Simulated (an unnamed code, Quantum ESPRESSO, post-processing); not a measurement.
## Be chain with one Al atom in line: ballistic transmission

The cell holds 11 atoms: 10 Be and 1 Al. Its edges and angles: a = 7.500 Å, b = 7.500 Å, c = 23.893 Å, α = 90.0°, β = 90.0°, γ = 90.0°. Regions: left lead, 5 atoms (5 Be); channel, 1 atom (1 Al); right lead, 5 atoms (5 Be). Vacuum lies along a and b. The structure is stacked along c, and the current runs across the ab planes.

```
method                          : plane-wave DFT, LDA, GBRV ultrasoft pseudopotentials (and 3 further levels or steps)
program                         : Quantum ESPRESSO 7.5, the unnamed code and post-processing
settings of one run             : cutoff 34 Ry, smearing, Marzari-Vanderbilt smearing, smearing width 0.01 Ry, SCF threshold 1.00e-7 Ry, gbrv-lda-1.5 potentials, 1×1×3 k-mesh, mpi ranks 2, pools 1, omp threads 1
notes                           : The geometry is as built, not relaxed, and the leads are short.
conductance by pwcond, in doubt : 0 G₀
conductance by unnamed          : 0 G₀
```

pwcond (LDA, GBRV ultrasoft) gives 0 G₀ and the unnamed code (PAW) 0 G₀ a cell at the Fermi level; both codes find a gap in the lead at the Fermi level, so the value says nothing about the junction. No independent third code was run. In the second code the Fermi level lies in a gap of the lead, so a small shift of that gap decides the value.

Measured cost of this study's runs, whether or not they are used above (LDA, Be10Al, 11 atoms), on shared hosts:

| program | run | k-mesh | cutoff | hardware | wall time |
| --- | --- | --- | --- | --- | --- |
| unnamed code | SCF and transmission | 1×1×4 | 420 eV | 2 threads of Arm Neoverse V2 | 25 s |

Each time is that of one step. Some steps read the files of earlier runs, which need not all be listed here.

[Logs are printed without paths, hosts, clocks, repeated set-up lines and the standing remarks that a program may print on its own settings, such as how far it seeks lower states.]

[Hosts, paths, dates, database ids (printed as entryN), source tags and the programs' standing remarks are cut or masked in the printed files.]

[Maps of the electrostatic potential energy from the unnamed code leave out the sawtooth potential of an applied field or a dipole correction, so their vacuum need not be flat; planar profiles and work functions include it.]
